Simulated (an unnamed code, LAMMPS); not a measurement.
# A ladder of settings on glassy 78SiO2-12MgO-6K2O-4TiO2 (mol %) (147 atoms), part 2 of 3

Aim: see how far forces, energy, pressure and gap of glassy 78SiO2-12MgO-6K2O-4TiO2 (mol %) (147 atoms) move when the settings change, and what each change costs. A setting counts as converged where the r.m.s. difference of forces stays under 1 % of the r.m.s. force.

unnamed code; Kohn-Sham DFT, PBE, PAW (set soft_2), plane waves.

The cell: 40 Si, 6 Mg, 6 K, 2 Ti and 93 O. The quench rate of 50 K/ps is many orders above laboratory rates. The starting topology of bonds comes from the classical model. Only the Γ point is sampled in the main run, in a cell whose shortest periodic width is 13 Å.

So far. Step 4 (K-mesh 2×2×2): Forces differ from the reference by 0.90 meV/Å r.m.s., 0.066 % of their size, well within a tolerance of 1 %; the energy by -0.19 meV/atom. It took 1.9 min and 11 cycles; the reference's time can't be set against it, since the two runs asked for unlike analyses.

**5. Support functions medium**

The cell is solved in localised support functions. Besides, the program derives a nominal cutoff of 464 eV for this run, against the reference's 420.

This step: Kohn-Sham DFT, PBE, PAW (set soft_2), localised support functions (medium) (unnamed code).

input.yaml reads:

```yaml
crystal:
  lattice:
    - [12.81716, 0.0, 0.0]
    - [0.0, 12.81716, 0.0]
    - [0.0, 0.0, 12.81716]
  atoms:
    [... the 147 atom lines of step 3 ...]
kpoints:
  mp_grid: { grid: [1, 1, 1] }
hamiltonian:
  xc: pbe
scf:
  occupations: { method: gaussian, width: 0.05 }
  eigensolver: { kind: { support_functions: { accuracy: medium } } }
  max_iter: 150
output:
  forces: true
  stress: true
  populations: true
  dos:
    method: { smearing: { sigma: 0.08 } }
    de: 0.1
    projected: { site_lists: { K: [K], Mg: [Mg], O: [O], Si: [Si], Ti: [Ti] } }
  eigenvalues: true
```

Launch:

```console
> dft run input.yaml --threads 8 --pin off --max-ram 15872MiB --backend cpu --events-out ev --progress --plain --runs-dir out
```

The log of the run:

```text
Warning: scf.eigensolver.kind.support_functions: disabling space-group detection — the functions' gradient is summed over unrotated k-points, so no spatial operation reduces the k-mesh or symmetrises the density; time reversal is kept, so that k and −k are solved as one point where they differ and the mesh holds both, and exact exchange and, on two spinor components, a DFT+U term hold to it where the run has them: [...]
Warning: basis.ecutwfc = 464 eV, auto-derived: no grid that the accuracy of the support functions lays serves the files at the lower one that their records recommend; a deck with other species or settings can derive another value
settings of this run that can trade accuracy for cost: scf.eigensolver.kind.support_functions [...]
[...]
Crystal: 147 atoms, lattice volume = 2105.598 Å³
Basis set: ecut = 464 eV, 47833 PW (Γ), exchange–correlation on 192×192×192 points (8 copies of the dense FFT grid, shifted against one another)
Bands: 514, of which v1, the nominal top of the filled ones, is band 428 counted from 1 (427 counted from 0)
Symmetry: 1 space group operations
k-points: 1
[...]
SCF iter   1: F=—  HF=-104111.259340 eV  |F-HF|=—  |Δ(HF+E_count)|=         —  Δρ=1.05e-1  dr2=2.52e2  ethr=1.00e-1
[...]
SCF iter  13: F=—  HF=-104125.288297 eV  |F-HF|=—  |Δ(HF+E_count)|=   3.55e-3  Δρ=9.55e-6  dr2=5.30e-6  ethr=2.30e-9  κ⁻¹=8.5e-6(r=7)
SCF iter  14: F=-104125.291258 eV  HF=-104125.291259 eV  |F-HF|=2.96e-7  |Δ(HF+E_count)|=   2.96e-3  Δρ=3.96e-6  dr2=1.03e-6  ethr=6.19e-10
SCF 1 converged in 14 iterations: F = -104125.342538 eV  dr2 = 1.03e-6
[...]
output.dos: on the support functions the solved levels are converged up to 5.196 eV from the Fermi level, so that the curves end at 4.694 eV, below the run's highest bands: a larger scf.n_extra_bands or scf.max_iter (beside forces or a stress its default or more) can extend them
SCF converged after 14 iterations
Stability not checked: this state was not tested for a lower state beside it, because the mixer in use, unlike msr1, does not test its closes by its own steps (another_mixer; see scf.mixing.algorithm and scf.lower_state_search)
Free energy (F): -104125.342538 eV
[...]
Internal energy: -104125.342538 eV  (E = F + TS)
E sigma→0 (E₀):  -104125.342538 eV
Fermi energy:    5.544445 eV
[...]
Σ components = -104125.342538   (vs F -104125.342538, Δ=0.00e0)
--- Forces (eV/Å), atoms counted from 1 ---
  atom   1  Si    -0.05634515     1.10790221     1.40587542
  atom   2  Si     0.68721197    -1.99901629    -0.04615548
  atom   3  Si    -0.62593412    -0.54969173     1.22290658
  atom   4  Si     0.29144818    -2.06107591     0.49261918
[...]
atom 147  O     -0.12917637    -0.40001723     0.16962800
  max |Σ_I F_I| component: 4.23e-3 eV/Å
--- Stress (GPa, compression-positive) ---
        5.386039      -0.673508      -1.191738
       -0.673507       5.204655      -0.736559
       -1.191739      -0.736556       4.647931
  P = ⅓ Tr σ = 5.0795 GPa (50.795 kbar)
--- Band table (eV) ---
[...]
--- Löwdin populations: 147 sites ---
  site symbol       q [e]
     0     Si      2.2774
     1     Si      2.3086
     2     Si      2.2106
[...]
146      O      6.8163
  spilling = 0.011731 (of n_electrons = 856.000000)
[...]
```

Run time: 60 s. Hardware: 8 threads of AMD EPYC 9R45, shared host; peak memory 4.8 GiB.

The program notes that the band table was not solved further than the SCF left it and it switched symmetry off.

Keys that differ from the reference: support_functions.accuracy = "medium" and scf.max_iter = 150.

Forces differ from the reference by 0.79 meV/Å r.m.s., 0.058 % of their size, well within a tolerance of 1 %; the energy by -4.8 meV/atom. It took 60 s and 14 cycles; the reference's time can't be set against it, since the two runs asked for unlike analyses.

**6. Dispersion D4**

Semilocal functionals miss long-range dispersion, so a term for it is added. Such a term doesn't depend on the density, so the levels stay.

This step: Kohn-Sham DFT, PBE+D4, PAW (set soft_2), plane waves (unnamed code).

input.yaml, the sections that differ from step 5:

```yaml
hamiltonian:
  xc: pbe
  dispersion: d4
scf:
  occupations: { method: gaussian, width: 0.05 }
output:
  forces: true
  stress: true
  populations: intrinsic
  dos:
    method: { smearing: { sigma: 0.15 } }
    de: 0.1
    projected: { site_lists: { K: [K], Mg: [Mg], O: [O], Si: [Si], Ti: [Ti] } }
  eigenvalues: true
# crystal, kpoints: as in step 5
```

The log of the run:

```text
[...]
Crystal: 147 atoms, lattice volume = 2105.598 Å³
Basis set: ecut = 420 eV, 41155 PW (Γ), exchange–correlation on 180×180×180 points (8 copies of the dense FFT grid, shifted against one another)
Bands: 575, of which v1, the nominal top of the filled ones, is band 428 counted from 1 (427 counted from 0)
Symmetry: 1 space group operations
[...]
k-points: 1
[...]
SCF iter   1: F=—  HF=-104147.065529 eV  |F-HF|=—  |Δ(HF+E_count)|=         —  Δρ=2.23e-3  dr2=1.34e-1  ethr=1.77e-3  ⟨swp⟩=5.0  Hψ=2480  notcnv=0  defer=132
[...]
SCF iter  10: F=—  HF=-104147.064246 eV  |F-HF|=—  |Δ(HF+E_count)|=   1.07e-7  Δρ=2.29e-6  dr2=1.32e-7  ethr=1.17e-11  ⟨swp⟩=17.0  Hψ=3711  notcnv=0
SCF iter  11: F=-104147.064246 eV  HF=-104147.064246 eV  |F-HF|=1.91e-8  |Δ(HF+E_count)|=   6.32e-9  Δρ=1.19e-6  dr2=3.52e-8  ethr=1.17e-11  ⟨swp⟩=4.0  Hψ=1638  notcnv=0
WARN: dispersion: an atom stands within reach of a switch of its C6 between two reference coordination numbers of its element: through that C6 alone, e_disp changes by 0.025 eV or more while the distances to its neighbours run over a stretch of 0.05 Å that contains this geometry (sites counted from 0 in the run's list of atoms or, [...]
SCF 1 converged in 11 iterations: F = -104147.064246 eV  dr2 = 3.52e-8
[...]
SCF converged after 11 iterations
Free energy (F): -104147.064246 eV
[...]
Internal energy: -104147.064246 eV  (E = F + TS)
E sigma→0 (E₀):  -104147.064246 eV
Fermi energy:    5.544334 eV
[...]
Σ components = -104147.064246   (vs F -104147.064246, Δ=0.00e0)
--- Forces (eV/Å), atoms counted from 1 ---
  atom   1  Si     0.01412779     1.11598693     1.37186139
  atom   2  Si     0.63623531    -1.98609580    -0.04700954
  atom   3  Si    -0.60090739    -0.61178006     1.20156907
  atom   4  Si     0.26220690    -2.05937194     0.49550857
[...]
atom 147  O     -0.14386681    -0.39211983     0.17851410
  max |Σ_I F_I| component: 7.80e-5 eV/Å
--- Stress (GPa, compression-positive) ---
        3.766197      -0.661933      -1.181642
       -0.661931       3.590801      -0.761196
       -1.181641      -0.761194       2.978169
  P = ⅓ Tr σ = 3.4451 GPa (34.451 kbar)
--- Band table (eV) ---
[...]
--- intrinsic populations: 147 sites ---
  site symbol       q [e]
     0     Si      2.2941
     1     Si      2.3262
     2     Si      2.2282
[...]
146      O      6.9174
  spilling = 0.000000 (of n_electrons = 856.000000)
```

Run time: 12 s. Hardware: 8 threads; peak memory 3.5 GiB; 89 s of CPU time.

The program notes that the dispersion model switches parameters near this geometry.

Forces differ from the reference by 18 meV/Å r.m.s., 1.4 % of their size; the pressure by -1.6 GPa. The program warns that the dispersion model switches parameters near this geometry, so part of the change in forces and pressure may be an artefact.

**7. Functional r2SCAN (500 eV)**

The meta-GGA r2SCAN uses the kinetic energy density as well as the density and its gradient. Besides, the cutoff goes from 420 to 500 eV.

This step: Kohn-Sham DFT, r2SCAN, PAW (set soft_2), plane waves (unnamed code).

input.yaml: that of step 6 with these lines changed.

```diff
@@ -10,4 +10,3 @@
 hamiltonian:
-  xc: pbe
-  dispersion: d4
+  xc: r2scan
 scf:
@@ -17,3 +16,3 @@
   stress: true
-  populations: intrinsic
+  populations: true
   dos:
```

The log of the run:

```text
[...]
Crystal: 147 atoms, lattice volume = 2105.598 Å³
Basis set: ecut = 500 eV, 53643 PW (Γ), exchange–correlation on 384×384×384 points (64 copies of the dense FFT grid, shifted against one another)
Bands: 575, of which v1, the nominal top of the filled ones, is band 428 counted from 1 (427 counted from 0)
Symmetry: 1 space group operations
[...]
k-points: 1
[...]
SCF iter   1: F=—  HF=-104433.755318 eV  |F-HF|=—  |Δ(HF+E_count)|=         —  Δρ=8.59e-3  dr2=1.71e0  dr2_τ=1.18e1  ethr=1.77e-3  ⟨swp⟩=5.0  Hψ=2478  notcnv=0  defer=128
[...]
SCF iter  10: F=—  HF=-104437.549222 eV  |F-HF|=—  |Δ(HF+E_count)|=   1.89e-6  Δρ=4.55e-6  dr2=4.94e-7  dr2_τ=5.79e-8  ethr=3.68e-10  ⟨swp⟩=2.0  Hψ=835  notcnv=0  defer=142
SCF iter  11: F=-104437.549223 eV  HF=-104437.549223 eV  |F-HF|=1.58e-7  |Δ(HF+E_count)|=   7.31e-7  Δρ=1.41e-6  dr2=6.63e-8  dr2_τ=4.02e-9  ethr=1.17e-11  ⟨swp⟩=17.0  Hψ=3736  notcnv=0
SCF 1 converged in 11 iterations: F = -104437.549223 eV  dr2 = 6.63e-8
[...]
SCF converged after 11 iterations
Free energy (F): -104437.549223 eV
[...]
Internal energy: -104437.549223 eV  (E = F + TS)
E sigma→0 (E₀):  -104437.549223 eV
Fermi energy:    5.381315 eV
[...]
Σ components = -104437.549223   (vs F -104437.549223, Δ=0.00e0)
--- Forces (eV/Å), atoms counted from 1 ---
  atom   1  Si    -0.06244681     1.20585917     1.45405284
  atom   2  Si     0.63246920    -2.21713781     0.04480020
  atom   3  Si    -0.64852136    -0.54964541     1.16328568
  atom   4  Si     0.32627026    -2.09961345     0.49907240
[...]
atom 147  O     -0.11392146    -0.44498311     0.19918835
  max |Σ_I F_I| component: 2.21e-4 eV/Å
--- Stress (GPa, compression-positive) ---
        1.120809      -0.731549      -1.295666
       -0.731547       0.747156      -0.748457
       -1.295664      -0.748457       0.321028
  P = ⅓ Tr σ = 0.7297 GPa (7.297 kbar)
--- Band table (eV) ---
[...]
--- Löwdin populations: 147 sites ---
  site symbol       q [e]
     0     Si      2.2075
     1     Si      2.2418
     2     Si      2.1429
[...]
146      O      6.8510
  spilling = 0.011650 (of n_electrons = 856.000000)
```

The job ended after 25 s (8 threads; peak memory 6.6 GiB; 3 min of CPU time).

Forces differ from the reference by 134 meV/Å r.m.s., 9.9 % of their size; the pressure by -4.3 GPa and the gap by +0.33 eV. It took 25 s and 11 cycles; the reference's time can't be set against it, since the two runs asked for unlike analyses.

**8. Functional BLYP**

BLYP pairs Becke exchange with LYP correlation, a common choice for molecules and liquids; it tends to underbind solids.

This step: Kohn-Sham DFT, BLYP, PAW (set soft_2), plane waves (unnamed code).

input.yaml: that of step 7 with these lines changed.

```diff
@@ -10,3 +10,3 @@
 hamiltonian:
-  xc: r2scan
+  xc: blyp
 scf:
```

The log of the run:

```text
[...]
Crystal: 147 atoms, lattice volume = 2105.598 Å³
Basis set: ecut = 420 eV, 41155 PW (Γ), exchange–correlation on 180×180×180 points (8 copies of the dense FFT grid, shifted against one another)
Bands: 575, of which v1, the nominal top of the filled ones, is band 428 counted from 1 (427 counted from 0)
Symmetry: 1 space group operations
[...]
k-points: 1
[...]
SCF iter   1: F=—  HF=-104528.411723 eV  |F-HF|=—  |Δ(HF+E_count)|=         —  Δρ=1.41e-2  dr2=2.59e0  ethr=1.77e-3  ⟨swp⟩=5.0  Hψ=2480  notcnv=0  defer=128
[...]
SCF iter  11: F=—  HF=-104527.635114 eV  |F-HF|=—  |Δ(HF+E_count)|=   3.84e-7  Δρ=2.67e-6  dr2=1.52e-7  ethr=9.09e-11  ⟨swp⟩=2.0  Hψ=835  notcnv=0  defer=142
SCF iter  12: F=-104527.635114 eV  HF=-104527.635114 eV  |F-HF|=6.00e-9  |Δ(HF+E_count)|=   3.52e-8  Δρ=9.25e-7  dr2=1.97e-8  ethr=1.17e-11  ⟨swp⟩=17.0  Hψ=3717  notcnv=0
SCF 1 converged in 12 iterations: F = -104527.635114 eV  dr2 = 1.97e-8
[...]
SCF converged after 12 iterations
Free energy (F): -104527.635114 eV
[...]
Internal energy: -104527.635114 eV  (E = F + TS)
E sigma→0 (E₀):  -104527.635114 eV
Fermi energy:    5.783018 eV
[...]
Σ components = -104527.635114   (vs F -104527.635114, Δ=0.00e0)
--- Forces (eV/Å), atoms counted from 1 ---
  atom   1  Si    -0.11457906     1.12313728     1.38167923
  atom   2  Si     0.76700123    -2.04612530    -0.03598038
  atom   3  Si    -0.61630209    -0.52031538     1.24919322
  atom   4  Si     0.32393642    -1.99359265     0.45064671
[...]
atom 147  O     -0.13633674    -0.41263908     0.19214321
  max |Σ_I F_I| component: 1.30e-4 eV/Å
--- Stress (GPa, compression-positive) ---
        6.824213      -0.701457      -1.198630
       -0.701461       6.539921      -0.770876
       -1.198631      -0.770882       6.000303
  P = ⅓ Tr σ = 6.4548 GPa (64.548 kbar)
--- Band table (eV) ---
[...]
--- Löwdin populations: 147 sites ---
  site symbol       q [e]
     0     Si      2.2514
     1     Si      2.2839
     2     Si      2.1900
[...]
146      O      6.8297
  spilling = 0.011482 (of n_electrons = 856.000000)
```

Wall time 12 s (8 threads); peak memory 3.5 GiB; 90 s of CPU time.

Forces differ from the reference by 41 meV/Å r.m.s., 3.0 % of their size; the pressure by +1.4 GPa and the gap by -0.055 eV.

**9. Cutoff 600 eV**

The basis is enlarged, to see how much basis error the reference still holds. It goes from 420 to 600 eV.

This step: Kohn-Sham DFT, PBE, PAW (set soft_2), plane waves (unnamed code).

input.yaml: that of step 8 with these lines changed.

```diff
@@ -10,3 +10,3 @@
 hamiltonian:
-  xc: blyp
+  xc: pbe
 scf:
@@ -18,3 +18,3 @@
   dos:
-    method: { smearing: { sigma: 0.15 } }
+    method: { smearing: { sigma: 0.08 } }
     de: 0.1
@@ -22 +22,3 @@
   eigenvalues: true
+basis:
+  ecutwfc: "600 eV"
```

The log of the run:

```text
[...]
Crystal: 147 atoms, lattice volume = 2105.598 Å³
Basis set: ecut = 600 eV, 70319 PW (Γ), exchange–correlation on 216×216×216 points (8 copies of the dense FFT grid, shifted against one another)
Bands: 575, of which v1, the nominal top of the filled ones, is band 428 counted from 1 (427 counted from 0)
Symmetry: 1 space group operations
[...]
k-points: 1
[...]
SCF iter   1: F=—  HF=-104125.189606 eV  |F-HF|=—  |Δ(HF+E_count)|=         —  Δρ=2.31e-3  dr2=1.34e-1  ethr=1.77e-3  ⟨swp⟩=5.0  Hψ=2491  notcnv=0  defer=132
[...]
SCF iter   9: F=—  HF=-104125.180866 eV  |F-HF|=—  |Δ(HF+E_count)|=   4.86e-7  Δρ=3.39e-6  dr2=3.16e-7  ethr=2.53e-10  ⟨swp⟩=3.0  Hψ=858  notcnv=0  defer=139
SCF iter  10: F=-104125.180866 eV  HF=-104125.180866 eV  |F-HF|=1.52e-8  |Δ(HF+E_count)|=   1.23e-7  Δρ=1.70e-6  dr2=7.46e-8  ethr=1.17e-11  ⟨swp⟩=17.0  Hψ=4053  notcnv=0
SCF 1 converged in 10 iterations: F = -104125.180866 eV  dr2 = 7.46e-8
[...]
SCF converged after 10 iterations
Free energy (F): -104125.180866 eV
[...]
Internal energy: -104125.180866 eV  (E = F + TS)
E sigma→0 (E₀):  -104125.180866 eV
Fermi energy:    5.544488 eV
[...]
Σ components = -104125.180866   (vs F -104125.180866, Δ=0.00e0)
--- Forces (eV/Å), atoms counted from 1 ---
  atom   1  Si    -0.05690887     1.10807400     1.40494274
  atom   2  Si     0.68660494    -1.99888132    -0.04588436
  atom   3  Si    -0.62532911    -0.54889186     1.22205176
  atom   4  Si     0.29211960    -2.06047209     0.49207930
[...]
atom 147  O     -0.12950008    -0.39910261     0.16969826
  max |Σ_I F_I| component: 1.82e-4 eV/Å
--- Stress (GPa, compression-positive) ---
        5.387163      -0.673383      -1.191447
       -0.673380       5.206679      -0.736558
       -1.191446      -0.736556       4.650143
  P = ⅓ Tr σ = 5.0813 GPa (50.813 kbar)
--- Band table (eV) ---
[...]
--- Löwdin populations: 147 sites ---
  site symbol       q [e]
     0     Si      2.2776
     1     Si      2.3088
     2     Si      2.2108
[...]
146      O      6.8161
  spilling = 0.011744 (of n_electrons = 856.000000)
```

It took 17 s on 8 threads; peak memory 5.4 GiB.

Forces differ from the reference by 0.6 meV/Å r.m.s., 0.044 % of their size, well within a tolerance of 1 %; the energy by -3.7 meV/atom.

**10. With basis.xc_grid = 3**

Changed here: basis.xc_grid = 3.

input.yaml: that of step 9 with these lines changed.

```diff
@@ -23,2 +23,2 @@
 basis:
-  ecutwfc: "600 eV"
+  xc_grid: 3
```

The log of the run:

```text
[...]
Crystal: 147 atoms, lattice volume = 2105.598 Å³
Basis set: ecut = 420 eV, 41155 PW (Γ), exchange–correlation on 270×270×270 points (27 copies of the dense FFT grid, shifted against one another)
Bands: 575, of which v1, the nominal top of the filled ones, is band 428 counted from 1 (427 counted from 0)
Symmetry: 1 space group operations
[...]
k-points: 1
[...]
SCF iter   1: F=—  HF=-104124.638542 eV  |F-HF|=—  |Δ(HF+E_count)|=         —  Δρ=2.23e-3  dr2=1.34e-1  ethr=1.77e-3  ⟨swp⟩=5.0  Hψ=2480  notcnv=0  defer=132
[...]
SCF iter  10: F=—  HF=-104124.637885 eV  |F-HF|=—  |Δ(HF+E_count)|=   9.39e-8  Δρ=2.22e-6  dr2=1.26e-7  ethr=1.17e-11  ⟨swp⟩=17.0  Hψ=3711  notcnv=0
SCF iter  11: F=-104124.637885 eV  HF=-104124.637885 eV  |F-HF|=1.64e-8  |Δ(HF+E_count)|=   8.92e-9  Δρ=1.15e-6  dr2=3.27e-8  ethr=1.17e-11  ⟨swp⟩=4.0  Hψ=1638  notcnv=0
SCF 1 converged in 11 iterations: F = -104124.637885 eV  dr2 = 3.27e-8
[...]
SCF converged after 11 iterations
Free energy (F): -104124.637885 eV
[...]
Internal energy: -104124.637885 eV  (E = F + TS)
E sigma→0 (E₀):  -104124.637885 eV
Fermi energy:    5.544337 eV
[...]
Σ components = -104124.637885   (vs F -104124.637885, Δ=0.00e0)
--- Forces (eV/Å), atoms counted from 1 ---
  atom   1  Si    -0.05706701     1.10812598     1.40482572
  atom   2  Si     0.68688750    -1.99898291    -0.04573338
  atom   3  Si    -0.62530057    -0.54918895     1.22199720
  atom   4  Si     0.29198904    -2.06043747     0.49214563
[...]
atom 147  O     -0.12953743    -0.39861835     0.16924134
  max |Σ_I F_I| component: 5.13e-5 eV/Å
--- Stress (GPa, compression-positive) ---
        5.378322      -0.673256      -1.191669
       -0.673253       5.198597      -0.737101
       -1.191668      -0.737099       4.641704
  P = ⅓ Tr σ = 5.0729 GPa (50.729 kbar)
--- Band table (eV) ---
[...]
--- Löwdin populations: 147 sites ---
  site symbol       q [e]
     0     Si      2.2768
     1     Si      2.3081
     2     Si      2.2101
[...]
146      O      6.8169
  spilling = 0.011700 (of n_electrons = 856.000000)
```

Wall time 12 s (8 threads); peak memory 3.9 GiB.

Forces differ from the reference by 0.004 meV/Å r.m.s., 3.0e-4 % of their size, well within a tolerance of 1 %.

(Part 2 of 3 ends here.)

[Logs are printed without paths, hosts, clocks, repeated set-up lines and the standing remarks that a program may print on its own settings, such as how far it seeks lower states.]

[Hosts, paths, dates, database ids (printed as entryN), source tags and the programs' standing remarks are cut or masked in the printed files.]
